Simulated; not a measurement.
# W-Au-Au-W stack of (100) layers: electron–phonon coupling and resistivity

Question: is the lattice of W-Au-Au-W stack of (100) layers stable, and if so, what are its coupling constant and resistivity?

Program: an electronic-structure code. Level of theory: DFT PBE, scalar-relativistic, plane waves, PAW; PAW set soft_1. Results are calculated unless marked as measured.

## 1. The structure

The cell holds 4 atoms: 2 W and 2 Au. Cell: a = 2.885 Å, b = 2.885 Å, c = 17.120 Å, α = 90.0°, β = 90.0°, γ = 90.0°. Vacuum lies along c.

## 2. Rough relaxation

The start is far from rest, so a relaxation with loose thresholds does the first part.

File input.yaml:

```yaml
crystal:
  lattice:
    - [2.885, 0.0, 0.0]
    - [0.0, 2.885, 0.0]
    - [0.0, 0.0, 17.12]
  atoms:
    - { symbol: W, position: [0.0, 0.0, 0.32126168] }
    - { symbol: Au, position: [0.5, 0.5, 0.44042056] }
    - { symbol: Au, position: [0.0, 0.0, 0.55957944] }
    - { symbol: W, position: [0.5, 0.5, 0.67873832] }
  periodic: [true, true, false]
kpoints:
  mp_grid: { grid: [8, 8, 1] }
hamiltonian:
  xc: pbe
  pseudopotentials: { kind: paw, paw: { folder: soft_1 } }
scf:
  occupations: { method: gaussian, width: 0.1 }
output:
  forces: true
  stress: true
  eigenvalues: true
relax:
  adjacent_minimum: "off"
  f_tol: 0.05
  max_steps: 80
  cell: { stress_2d_tol: 0.02 }
```

Launch:

```console
$ dft run input.yaml --threads 4 --pin off --max-ram 12288MiB --backend cpu --events-out ev --progress --plain --runs-dir out
```

Numbers of over 12 decimals in the logs are rounded to 6 here.

The program printed:

```text
Warning: crystal.periodic: the lattice vector that does not repeat stood 0.000° off the slab's normal, 17.120 Å along it as the deck builds it. The run solves the slab on a vector along the normal, 36.040 Å long, with every atom where it was (on the deck's vector they left 11.00 Å outside them, and the widest stretch free of ions among them is 2.04 Å). A fractional position that the run reports is one of the run's ce [...]
The last accepted step is kept in <dir> (removed where the run ends without a failure and the disk answers)
crystal.periodic: the lattice vector that does not repeat stood 0.000° off the slab's normal, 17.120 Å along it as the deck builds it. The run solves the slab on a vector along the normal, 36.040 Å long, with every atom where it was (on the deck's vector they left 11.00 Å outside them, and the widest stretch free of ions among them is 2.04 Å). A fractional position that the run reports is one of the run's cell, which [...]
Engine: dft, aarch64-unknown-linux-gnu
Pseudopotentials: kind: paw
Pseudopotential: W, paw, valence charge 14, recommended cutoff 420 eV (normal), soft_1/W.paw
Pseudopotential: Au, paw, valence charge 19, recommended cutoff 420 eV (normal), soft_1/Au.paw
Functional definition: PBE
  parameter kappa = 0.804
  parameter beta = 0.066725
  exchange = pbe_x(kappa = kappa, mu = beta*pi^2/3)
  correlation = pbe_c(beta = beta)
Crystal: 4 atoms, lattice volume = 299.969 Å³
Basis set: ecut = 420 eV, 5829 PW (Γ), exchange–correlation on 40×40×486 points (8 copies of the dense FFT grid, shifted against one another)
Bands: 40, of which v1, the nominal top of the filled ones, is band 33 counted from 1 (32 counted from 0)
Symmetry: 16 space group operations
Space group: P4/nmm (ITA 129), of the structure as read, at distance tolerance 6.7e-5 Å
k-points: 15 of 64
Non-local potential: W, projectors of the file, l = 0: 3, l = 1: 2, l = 2: 2, l = 3: 1
Non-local potential: Au, projectors of the file, l = 0: 3, l = 1: 2, l = 2: 2, l = 3: 1
PAW form: soft (Blöchl's): semilocal exchange-correlation on the pseudo side does not see the compensation charge
PAW one-centre angular grid: W, 590 points (default); XC on 64 Gauss nodes
PAW one-centre angular grid: Au, 590 points (default); XC on 64 Gauss nodes
Initial density: superposition of atomic densities (neutral atoms: chi_scale 0, normalization atom)
Initial wavefunctions: pseudopotential atomic-orbital guess
Functional: x = pbe(κ = 0.804, μ = 0.219515), c = pbe(β = 0.066725)
SCF iter   1: F=—  HF=-47071.758555 eV  |F-HF|=—  |Δ(HF+E_count)|=         —  Δρ=5.79e-2  dr2=3.46e1  ethr=3.10e-3  ⟨swp⟩=14.1  Hψ=4134  notcnv=0
preconditioner: auto → LDOS  [metal: Δε(μ)=0.062 eV  Ē_g=4.991 eV  σ=0.100 eV  W_gap=0.34  n_scr=24 (ndim 8)  ℏωp=12.5 eV  f_vac=0.707  D(μ)=3.86/eV (n_scr^D=16)  β→1.0]
SCF iter   2: F=—  HF=-47069.413708 eV  |F-HF|=—  |Δ(HF+E_count)|=    2.34e0  Δρ=2.71e-2  dr2=3.07e0  ethr=3.10e-3  ⟨swp⟩=4.1  Hψ=1688  notcnv=0  defer=22
SCF iter   3: F=—  HF=-47069.001095 eV  |F-HF|=—  |Δ(HF+E_count)|=   4.13e-1  Δρ=1.18e-2  dr2=2.51e0  ethr=3.10e-3  ⟨swp⟩=4.2  Hψ=1655  notcnv=0  defer=21
SCF iter   4: F=—  HF=-47068.705249 eV  |F-HF|=—  |Δ(HF+E_count)|=   2.96e-1  Δρ=2.95e-3  dr2=2.04e-2  ethr=3.10e-3  ⟨swp⟩=3.6  Hψ=1150  notcnv=0  defer=23
SCF iter   5: F=—  HF=-47068.704725 eV  |F-HF|=—  |Δ(HF+E_count)|=   5.24e-4  Δρ=1.75e-3  dr2=5.78e-3  ethr=3.10e-5  ⟨swp⟩=4.1  Hψ=1524  notcnv=0  defer=23
SCF iter   6: F=—  HF=-47068.708194 eV  |F-HF|=—  |Δ(HF+E_count)|=   3.47e-3  Δρ=7.79e-4  dr2=1.88e-3  ethr=8.76e-6  ⟨swp⟩=3.3  Hψ=1184  notcnv=0  defer=23
SCF iter   7: F=—  HF=-47068.708513 eV  |F-HF|=—  |Δ(HF+E_count)|=   3.20e-4  Δρ=3.87e-4  dr2=3.03e-4  ethr=2.85e-6  ⟨swp⟩=2.9  Hψ=1078  notcnv=0  defer=23
SCF iter   8: F=—  HF=-47068.708647 eV  |F-HF|=—  |Δ(HF+E_count)|=   1.34e-4  Δρ=1.22e-4  dr2=1.65e-5  ethr=4.60e-7  ⟨swp⟩=3.6  Hψ=1261  notcnv=0  defer=23
SCF iter   9: F=—  HF=-47068.708743 eV  |F-HF|=—  |Δ(HF+E_count)|=   9.61e-5  Δρ=3.53e-5  dr2=1.71e-6  ethr=2.50e-8  ⟨swp⟩=3.4  Hψ=1192  notcnv=0  defer=23
SCF iter  10: F=—  HF=-47068.708749 eV  |F-HF|=—  |Δ(HF+E_count)|=   5.55e-6  Δρ=1.10e-5  dr2=3.38e-7  ethr=2.59e-9  ⟨swp⟩=4.1  Hψ=1404  notcnv=0  defer=23
iter 11 did not close the SCF: its close was put off until two iterations running show no level that it waits for move by more than its bar (scf_convergence_deferred on its scf_iter line)
SCF iter  11: F=-47068.708750 eV  HF=-47068.708750 eV  |F-HF|=1.85e-7  |Δ(HF+E_count)|=   1.29e-6  Δρ=2.63e-6  dr2=1.67e-8  ethr=1.52e-10  ⟨swp⟩=20.8  Hψ=3677  notcnv=0
iter 12 did not close the SCF: its close was put off until two iterations running show no level that it waits for move by more than its bar (scf_convergence_deferred on its scf_iter line)
SCF iter  12: F=-47068.708750 eV  HF=-47068.708750 eV  |F-HF|=4.16e-8  |Δ(HF+E_count)|=   1.50e-7  Δρ=9.64e-7  dr2=2.72e-9  ethr=2.53e-11  ⟨swp⟩=4.3  Hψ=2538  notcnv=0
SCF iter  13: F=-47068.708750 eV  HF=-47068.708750 eV  |F-HF|=1.52e-8  |Δ(HF+E_count)|=   2.77e-8  Δρ=3.45e-7  dr2=2.09e-10  ethr=4.12e-12  ⟨swp⟩=3.5  Hψ=2203  notcnv=0
SCF 1 converged in 13 iterations: F = -47068.708750 eV  dr2 = 2.09e-10
  greatest PAW one-centre occupation: 1.000 electrons in one spin orbital (limit 2), on the Au atom at site 2 (counted from 0), in its partial waves of l = 0
relax step   1: F+E_penalty+E_count = -47068.70875021 eV  Δ(F+E_penalty+E_count) = +0.000e0 eV  max|allowed force component| = 1.261e0 eV/Å  Δτ_max = 0.0000 Å  P = -15.429 N/m  Ω = 299.969 Å³  fix = [c, alpha, beta]  reactions: c +0.000 N/m  (13 SCF iters, dr2 threshold 1.00e-7 eV, accepted)
Crystal: 4 atoms, lattice volume = 270.809 Å³
Basis set: ecut = 420 eV, 5421 PW (Γ), exchange–correlation on 40×40×486 points (8 copies of the dense FFT grid, shifted against one another)
Initial density: handed on by an earlier stage of this run
Initial wavefunctions: those handed on with the density
SCF iter   1: F=—  HF=-47069.241571 eV  |F-HF|=—  |Δ(HF+E_count)|=         —  Δρ=1.54e-2  dr2=2.35e0  ethr=3.10e-3  ⟨swp⟩=16.3  Hψ=4036  notcnv=0
preconditioner: auto → LDOS  [metal: Δε(μ)=0.085 eV  Ē_g=6.272 eV  σ=0.100 eV  W_gap=0.45  n_scr=24 (ndim 8)  ℏωp=13.2 eV  f_vac=0.706  D(μ)=4.56/eV (n_scr^D=20)  β→1.0]
SCF iter   2: F=—  HF=-47069.038591 eV  |F-HF|=—  |Δ(HF+E_count)|=   2.03e-1  Δρ=6.15e-3  dr2=1.18e-1  ethr=3.10e-3  ⟨swp⟩=3.1  Hψ=1108  notcnv=0  defer=24
SCF iter   3: F=—  HF=-47069.027283 eV  |F-HF|=—  |Δ(HF+E_count)|=   1.13e-2  Δρ=4.38e-3  dr2=6.21e-2  ethr=1.79e-4  ⟨swp⟩=3.9  Hψ=1617  notcnv=0  defer=26
[...]
SCF iter   7: F=—  HF=-47069.358875 eV  |F-HF|=—  |Δ(HF+E_count)|=   2.27e-5  Δρ=6.28e-5  dr2=5.20e-6  ethr=4.87e-8  ⟨swp⟩=3.2  Hψ=1120  notcnv=0  defer=26
SCF iter   8: F=—  HF=-47069.358896 eV  |F-HF|=—  |Δ(HF+E_count)|=   2.06e-5  Δρ=2.28e-5  dr2=7.42e-7  ethr=7.87e-9  ⟨swp⟩=3.3  Hψ=1356  notcnv=0  defer=26
SCF iter   9: F=-47069.358899 eV  HF=-47069.358898 eV  |F-HF|=6.76e-7  |Δ(HF+E_count)|=   2.12e-6  Δρ=8.65e-6  dr2=8.28e-8  ethr=6.06e-10  ⟨swp⟩=17.5  Hψ=3555  notcnv=0
SCF 3 converged in 9 iterations: F = -47069.358899 eV  dr2 = 8.28e-8
relax step   3: F+E_penalty+E_count = -47069.35889872 eV  Δ(F+E_penalty+E_count) = -3.480e-1 eV  max|allowed force component| = 3.791e-1 eV/Å  Δτ_max = 0.1984 Å  P = -6.170 N/m  Ω = 273.408 Å³  energy of the carried Pulay correction = +2.328e-3 eV  fix = [c, alpha, beta]  reactions: c +0.000 N/m  (9 SCF iters, dr2 threshold 4.00e-7 eV, accepted)
[...]
relax step   4: F+E_penalty+E_count = -47069.47031021 eV  Δ(F+E_penalty+E_count) = -1.114e-1 eV  max|allowed force component| = 6.649e-2 eV/Å  Δτ_max = 0.0915 Å  P = -0.856 N/m  Ω = 262.066 Å³  energy of the carried Pulay correction = +3.390e-3 eV  fix = [c, alpha, beta]  reactions: c +0.000 N/m  (8 SCF iters, dr2 threshold 4.00e-7 eV, accepted)
[...]
relax step   5: F+E_penalty+E_count = -47069.47486318 eV  Δ(F+E_penalty+E_count) = -4.553e-3 eV  max|allowed force component| = 3.526e-2 eV/Å  Δτ_max = 0.0545 Å  P = +0.590 N/m  Ω = 259.034 Å³  energy of the carried Pulay correction = +3.681e-3 eV  fix = [c, alpha, beta]  reactions: c +0.000 N/m  (8 SCF iters, dr2 threshold 4.00e-7 eV, accepted)
[...]
relax step   6: F+E_penalty+E_count = -47069.47546987 eV  Δ(F+E_penalty+E_count) = -6.067e-4 eV  max|allowed force component| = 7.664e-3 eV/Å  Δτ_max = 0.0104 Å  P = -0.098 N/m  Ω = 259.947 Å³  energy of the carried Pulay correction = +3.593e-3 eV  fix = [c, alpha, beta]  reactions: c +0.000 N/m  (6 SCF iters, dr2 threshold 3.35e-7 eV, accepted)
[...]
relax step   7: F+E_penalty+E_count = -47069.47549003 eV  Δ(F+E_penalty+E_count) = -2.016e-5 eV  max|allowed force component| = 2.821e-4 eV/Å  Δτ_max = 0.0017 Å  P = -0.002 N/m  Ω = 259.907 Å³  energy of the carried Pulay correction = +3.597e-3 eV  fix = [c, alpha, beta]  reactions: c +0.000 N/m  (6 SCF iters, dr2 threshold 9.19e-9 eV, accepted)
Basis set: ecut = 420 eV, 5117 PW (Γ), exchange–correlation on 36×36×486 points (8 copies of the dense FFT grid, shifted against one another)
Initial wavefunctions: pseudopotential atomic-orbital guess (no wavefunctions were taken with the density)
iter 1 solved again at ethr=1.45e-7 eV; its pass at ethr=3.10e-3 eV (dr2=9.60e-5 eV) is discarded
SCF iter   1: F=—  HF=-47069.472219 eV  |F-HF|=—  |Δ(HF+E_count)|=         —  Δρ=1.53e-4  dr2=8.79e-6  ethr=1.45e-7  ⟨swp⟩=6.9  Hψ=7108  notcnv=0
preconditioner: auto → LDOS  [insulator: Δε(μ)=0.204 eV  Ē_g=6.130 eV  σ=0.100 eV  W_gap=0.83  n_scr=24 (ndim 8)  ℏωp=13.4 eV  f_vac=0.688  D(μ)=2.20/eV (n_scr^D=14)  ε∞_Penn≈5.8  β→1.0]
SCF iter   2: F=—  HF=-47069.472163 eV  |F-HF|=—  |Δ(HF+E_count)|=   5.61e-5  Δρ=3.39e-5  dr2=2.20e-6  ethr=1.33e-8  ⟨swp⟩=3.3  Hψ=1387  notcnv=0
SCF iter   3: F=—  HF=-47069.472439 eV  |F-HF|=—  |Δ(HF+E_count)|=   2.76e-4  Δρ=2.07e-5  dr2=1.23e-6  ethr=3.34e-9  ⟨swp⟩=3.5  Hψ=1418  notcnv=0
SCF iter   4: F=—  HF=-47069.472438 eV  |F-HF|=—  |Δ(HF+E_count)|=   2.68e-7  Δρ=7.61e-6  dr2=1.61e-7  ethr=1.87e-9  ⟨swp⟩=3.1  Hψ=1085  notcnv=0
SCF iter   5: F=—  HF=-47069.472438 eV  |F-HF|=—  |Δ(HF+E_count)|=   1.83e-8  Δρ=1.30e-6  dr2=1.51e-8  ethr=2.44e-10  ⟨swp⟩=3.2  Hψ=1351  notcnv=0
SCF iter   6: F=—  HF=-47069.472438 eV  |F-HF|=—  |Δ(HF+E_count)|=   3.25e-9  Δρ=3.92e-7  dr2=2.80e-10  ethr=2.29e-11  ⟨swp⟩=3.7  Hψ=1275  notcnv=0
SCF iter   7: F=—  HF=-47069.472438 eV  |F-HF|=—  |Δ(HF+E_count)|=   1.48e-9  Δρ=1.43e-7  dr2=6.89e-11  ethr=1.00e-12  ⟨swp⟩=3.5  Hψ=1363  notcnv=0
SCF iter   8: F=—  HF=-47069.472438 eV  |F-HF|=—  |Δ(HF+E_count)|=  4.22e-10  Δρ=4.53e-8  dr2=2.65e-12  ethr=1.00e-12  ⟨swp⟩=14.1  Hψ=4948  notcnv=0
SCF iter   9: F=-47069.472438 eV  HF=-47069.472438 eV  |F-HF|=8.73e-11  |Δ(HF+E_count)|=  6.55e-11  Δρ=1.34e-8  dr2=2.08e-13  ethr=1.00e-12  ⟨swp⟩=7.9  Hψ=2970  notcnv=0
SCF 8 converged in 9 iterations: F = -47069.472438 eV  dr2 = 2.08e-13
relax step   8: F+E_penalty+E_count = -47069.47243840 eV  Δ(F+E_penalty+E_count) = +3.052e-3 eV  max|allowed force component| = 6.794e-4 eV/Å  Δτ_max = 0.0000 Å  P = -0.020 N/m  Ω = 259.907 Å³  fix = [c, alpha, beta]  reactions: c +0.000 N/m  stress off target by 2.00e-2 N/m on what of the cell is left free  SCF on the basis re-selected at this cell (its energy is not comparable with the rows above)  (9 SCF iters)
basis re-selected at this cell: Δ(F+E_penalty+E_count) = +3.052e-3 eV, ΔP = -0.018 N/m vs the last step (what re-selecting the basis moved, of the pressure what is left beyond the Pulay correction that the steps carried, after the strain that the cell walked since its last selection, with what the two solves' SCF thresholds leave and, on support functions, any second-order correction that the steps lacked; it is no measure of the basis error at this ecutwfc). The dense FFT grid was sized anew with the basis: this SCF ran on 18×18×243 points, the steps before it on 20×20×243, so part of this shift can come from that change (see relax.cell in the input reference). [rest of the remark cut]
SCF converged after 9 iterations
Free energy (F): -47069.472438 eV
Harris-Foulkes:  -47069.472438 eV  (|F-HF|=8.73e-11)
Internal energy: -47069.461460 eV  (E = F + TS)
E sigma→0 (E₀):  -47069.466949 eV
Entropy (-TS):   -0.010978 eV (-2.745 meV/atom)
Fermi energy:    -5.347242 eV
--- Per-component energies (eV) ---
  E_band       = -2352.937016
  E_kinetic    = 1993.103722
  E_local      = -342834.802304  (includes V_loc(G=0)·N_el)
  E_nonlocal   = 144.817540
  E_hartree    = 170219.120395
  E_xc         = -962.158539
  E_vxc        = -980.683736  (∫ρ·V_xc dr)
  E_paw        = -36616.753465  (= ΣΔE_a)
  E_vpaw       = -1113.616501  (= ΣTr[D̂ρ^β])
  E_aug_tail   = 0.003542  (compensation charges beyond the density's cutoff)
  E_ewald      = 160987.207648
  E_smearing   = -0.010978  (= −TS)
  E_closure    = 0.000000  (closes the sum)
  Σ components = -47069.472438   (vs F -47069.472438, Δ=0.00e0)
--- Forces (eV/Å), atoms counted from 1 ---
  atom   1  W     -0.00000000     0.00000000    -0.00011678
  atom   2  Au     0.00000000     0.00000000     0.00067943
  atom   3  Au    -0.00000000     0.00000000    -0.00067943
  atom   4  W     -0.00000000     0.00000000     0.00011678
  max |Σ_I F_I| component: 8.13e-20 eV/Å
--- 2D stress c σ (N/m, compression-positive) ---
       -0.019974       0.000000       0.000000
        0.000000      -0.019974       0.000000
        0.000000       0.000000       0.000000
  P = ½ c Tr σ = -0.0200 N/m
--- Band table (eV; the first three rows and the last of 15) ---
  k-point 0: bands = [... 29 lower, -8.0515, -7.7603, -7.6087, -6.7566, -5.9882, -5.2320, -2.8313, -2.8313, ... 3 higher]
  k-point 1: bands = [... 29 lower, -7.9673, -7.9011, -7.7928, -6.1921, -6.0327, -5.7321, -2.9546, -2.7299, ... 3 higher]
  k-point 2: bands = [... 29 lower, -8.2100, -6.9556, -6.8922, -6.6110, -5.6655, -5.1370, -2.8867, -2.6794, ... 3 higher]
  k-point 14: bands = [... 29 lower, -6.3575, -5.9086, -5.9086, -3.7122, -3.7122, -1.5266, -1.5266, 0.4203, ... 3 higher]
--- Relaxed structure (7 steps of the walk, 7 accepted, 1 SCFs on fresh bases) ---
  F+E_penalty+E_count = -47069.47243840 eV   max|allowed force component| = 6.794e-4 eV/Å   (the final SCF, on the basis selected at the relaxed cell)
  cell:  # Å, volume = 259.9066 Å³
    - [2.685445, 0, 0.0]
    - [0, 2.685445, 0.0]
    - [0.0, 0.0, 36.040000]
  atoms:
    - { symbol: W, position: [0, 0, 0.142782] }
    - { symbol: Au, position: [0.500000, 0.500000, 0.203481] }
    - { symbol: Au, position: [0, 0, 0.271547] }
    - { symbol: W, position: [0.500000, 0.500000, 0.332245] }
```

Wall time 26 s (4 threads of Arm Neoverse V2, shared host); peak memory 0.68 GiB.

Relaxation path:

```tsv
step	energy less that of the first step (eV)	largest force component (eV/Å)	volume (Å³)
1	0.0000	1.2611	299.97
2	-0.3021	1.8457	270.81
3	-0.6501	0.3791	273.41
4	-0.7616	0.0665	262.07
5	-0.7661	0.0353	259.03
6	-0.7667	0.0077	259.95
7	-0.7667	0.0003	259.91
8*	-0.7637	0.0007	259.91
```

Relaxation steps marked * repeat the geometry before them on a plane-wave basis chosen anew for their cell, so energy and pressure can jump there.

The run keeps the 16 symmetry operations that it works with, so distortions that break them were not tested.

```tsv
cell as run	before	after	change
a (Å)	2.885	2.685	-6.9 %
b (Å)	2.885	2.685	-6.9 %
```

The atoms that moved most (Å, along periodic axes as changes of fractional coordinates times the final cell, across vacuum about the mean position):

```tsv
atom	dx	dy	dz	length
W1	0.000	0.000	-0.354	0.354
W4	0.000	0.000	0.354	0.354
Au3	0.000	0.000	0.207	0.207
Au2	0.000	0.000	-0.207	0.207
```

Final coordinates:

```xyz
4
Lattice="2.6854 0.0000 0.0000 0.0000 2.6854 0.0000 0.0000 0.0000 36.0400" Properties=species:S:1:pos:R:3
W     0.0000    0.0000    5.1459
Au    1.3427    1.3427    7.3335
Au    0.0000    0.0000    9.7865
W     1.3427    1.3427   11.9741
```

This step gave:

| Property | Result |
| --- | --- |
| metallic on mesh | yes |
| gap on the k-mesh | 0 eV |

The relaxation ends with a largest force component of 6.8e-4 eV/Å.

## 3. Relaxing cell and atoms

The structure is brought to rest under this functional.

input.yaml, the sections that differ from step 2:

```yaml
crystal:
  lattice:
    - [2.6854448152, 0.0, 0.0]
    - [0.0, 2.6854448152, 0.0]
    - [0.0, 0.0, 36.0400001536]
  atoms:
    - { symbol: W, position: [0.0, 0.0, 0.1427824519] }
    - { symbol: Au, position: [0.5, 0.5, 0.2034809221] }
    - { symbol: Au, position: [0.0, 0.0, 0.2715468229] }
    - { symbol: W, position: [0.5, 0.5, 0.3322452931] }
  periodic: [true, true, false]
kpoints:
  mp_grid: { grid: [12, 12, 1] }
relax:
  adjacent_minimum: "off"
  f_tol: 0.005
  max_steps: 80
  cell: { stress_2d_tol: 0.02 }
# hamiltonian, scf, output: as in step 2
```

The program printed:

```text
[the first part of the log is left out]
  E_vpaw       = -1113.438158  (= ΣTr[D̂ρ^β])
  E_aug_tail   = 0.003544  (compensation charges beyond the density's cutoff)
  E_ewald      = 171176.287742
  E_smearing   = -0.016716  (= −TS)
  E_closure    = -0.000000  (closes the sum)
  Σ components = -47069.551451   (vs F -47069.551451, Δ=0.00e0)
--- Forces (eV/Å), atoms counted from 1 ---
  atom   1  W      0.00000000     0.00000000    -0.00004894
  atom   2  Au     0.00000000     0.00000000    -0.00003438
[...]
-0.000000       0.000771       0.000000
        0.000000       0.000000       0.000000
  P = ½ c Tr σ = 0.0008 N/m
--- Band table (eV; the first three rows and the last of 28) ---
[...]
--- Relaxed structure (6 steps of the walk, 4 accepted, 1 SCFs on fresh bases) ---
[...]
cell:  # Å, volume = 269.1778 Å³
    - [2.680749, 0, 0.0]
    - [0, 2.680749, 0.0]
    - [0.0, 0.0, 37.456482]
  atoms:
    - { symbol: W, position: [0, 0, 0.137216] }
    - { symbol: Au, position: [0.5, 0.5, 0.195806] }
    - { symbol: Au, position: [0, 0, 0.261258] }
    - { symbol: W, position: [0.5, 0.5, 0.319848] }
```

Elapsed: 38 s, on 4 threads; peak memory 0.74 GiB; 2.4 min of CPU time.

Step by step:

```tsv
step	energy less that of the first step (eV)	largest force component (eV/Å)	volume (Å³)
1	0.0000	0.0214	270.12
2	0.0001	0.0476	268.64
3	-0.0006	0.0156	269.48
4	-0.0005	0.0317	269.06
5	-0.0007	0.0017	269.25
6	-0.0007	0.0001	269.18
7	-0.0006	0.0000	269.18
```

The log counts 1 steps on a newly chosen plane-wave basis, not all of them marked here; energy and pressure can jump at such steps. Relaxation steps 2, 4 were tried and not accepted.

```tsv
cell as run	before	after	change
a (Å)	2.685	2.681	-0.2 %
b (Å)	2.685	2.681	-0.2 %
```

Final coordinates:

```xyz
4
Lattice="2.6807 0.0000 0.0000 0.0000 2.6807 0.0000 0.0000 0.0000 37.4565" Properties=species:S:1:pos:R:3
W     0.0000    0.0000    5.1396
Au    1.3404    1.3404    7.3342
Au    0.0000    0.0000    9.7858
W     1.3404    1.3404   11.9804
```

(Continued in part 2 of 4.)

[Logs are printed without paths, hosts, clocks, repeated set-up lines and the standing remarks that a program may print on its own settings, such as how far it seeks lower states.]

[Hosts, paths, dates, database ids (printed as entryN), source tags and the programs' standing remarks are cut or masked in the printed files.]
